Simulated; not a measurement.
Entries from a set of simulations; values are calculated unless marked as measured.

## Angle-resolved view of ZrS2 on MoS2

The cell holds 21 atoms: 14 S, 3 Zr and 4 Mo. Cell: a = 6.304 Å, b = 6.304 Å, c = 23.147 Å, α = 90.0°, β = 90.0°, γ = 120.0°. It derives from ZrS2 and MoS2. How the cell was made: stack; lower: MoS2; upper: ZrS2; cells lower: 4; cells upper: 3; strain percent: 0.26. Regions: upper, 9 atoms (6 S and 3 Zr); lower, 12 atoms (8 S and 4 Mo). Vacuum lies along c.

* method: DFT, PBE, plane-wave PAW, default files, scalar-relativistic
* program: unnamed code
* settings: cutoff 420 eV, 6×6×1 k-mesh, Fermi-Dirac occupations, smearing width 0.02 eV, photon energies (21.2, 40.8, 1486.7, 5414.7, 9251.7) eV, gaussian fwhm 0.15 eV, lorentzian fwhm at zero 0.2 eV, lorentzian slope 0.05 eV per eV, sample temperature 300 K, light linear, analyser angle 54.7 deg from the beam (unpolarised) or the polarisation (linear), emission gaussian fwhm 0.8 eV, DOS method Gaussian, spectral half width 0.08 eV, supercell matrix ([2, 1, 0], [-1, 1, 0], [0, 0, 1]), paw, dipole on
* cost: 1 run, 3.7 min in all on 4 threads of Arm Neoverse V1, shared host (the runs of this entry)
* notes: The program’s warnings: gradients without spin orbit. At 1486.7 eV the valence spectrum has its highest listed peaks within 13 eV at 0.8 eV (Mo 4d), 1.7 eV (S 3p), 2.8 eV (mixed, S 3p leading), 5.2 eV (Mo 4d) and 12.0 eV (S 3s), and the deeper Zr 4p line at 27.3 eV is higher still (without the spin–orbit splitting that a measurement shows). Semilocal Kohn–Sham gaps are too small.
* least gap of the main run, on its meshes and path: 0.62 eV
* ionisation potential, upper and lower face: 5.96 and 5.86 eV
* strongest listed peak within 13 eV of the zero, at 1486.7 eV: 12.0 eV binding, mostly S 3s
* strongest listed peak within 13 eV of the zero, at 21.2 eV: 2.8 eV binding, led by Zr 4d
* Mo 4d centre of the filled part: -3.50 eV (5.2 states an atom)

ZrS2 on MoS2 has a gap of 0.62 eV. At 21.2 eV the valence spectrum has its highest listed peaks within 10.5 eV at 0.8 eV (Mo 4d), 1.8 eV (mixed, S 3p leading), 2.8 eV (mixed, Zr 4d leading) and 5.2 eV (Mo 4d).

[Hosts, paths, dates, database ids (printed as entryN), source tags and the programs' standing remarks are cut or masked in the printed files.]

[Maps of the electrostatic potential energy from the program leave out the sawtooth potential of an applied field or a dipole correction, so their vacuum need not be flat; work functions include it.]
